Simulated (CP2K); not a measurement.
Consider malononitrile at its PBE geometry (Å).

```xyz
7

N    -2.1855    0.9943   -0.0185
C    -1.2153    0.3553   -0.0124
C    -0.0001   -0.4620    0.0073
C     1.2168    0.3533   -0.0051
N     2.1868    0.9928   -0.0161
H    -0.0068   -1.0966    0.9074
H     0.0041   -1.1370   -0.8626
```

Method: CP2K XAS_TDP, all-electron GAPW, PBEh(45%), aug-cc-pVDZ, TDA, GW2X-corrected core level, no relativity.

Question: Where do the N K-edge lines lie, and how strong are they?

Leading lines: N1 401.24 eV. The leading line of an atom is its first one with 35 % of the strongest within 2.5 eV of its lowest line over the strength cut. Core ionisation energies at this level: N1 407.18 eV.

The first six lines of each atom with a strength over 0.0015:

| atom | energy (eV) | states | strength, one atom | above the computed threshold |
| --- | --- | --- | --- | --- |
| N1 (bonded to C), 2 alike | 401.24 | 1 | 0.0549 |  |
|  | 401.43 | 1 | 0.0546 |  |
|  | 405.97 | 2 | 0.0043 |  |
|  | 406.36 | 1 | 0.0016 |  |
|  | 407.43 | 1 | 0.0042 | yes |
|  | 407.55 | 1 | 0.0031 | yes |

Lines are vertical, at one geometry, with no vibrational structure. GW2X ionisation energies and lines can be off by 1 to 2 eV either way, and a good line position may hide errors that cancel. These values hold no scalar relativity, about 0.2 eV for N 1s. Rydberg lines, and the discretised continuum above threshold, depend on the basis and the box.

The run (CP2K, core-level spectrum, PBEh(45%), all-electron, C3H2N2, 7 atoms, basis aug-cc-pVDZ) took 12 s on 2 threads of Arm Neoverse V1, shared host.

[Banner, clock and machine lines of the logs are left out without a mark of their own.]

[Logs are printed without paths, hosts, clocks, repeated set-up lines and the standing remarks that a program may print on its own settings, such as how far it seeks lower states.]

[Hosts, paths, dates, database ids (printed as entryN), source tags and the programs' standing remarks are cut or masked in the printed files.]
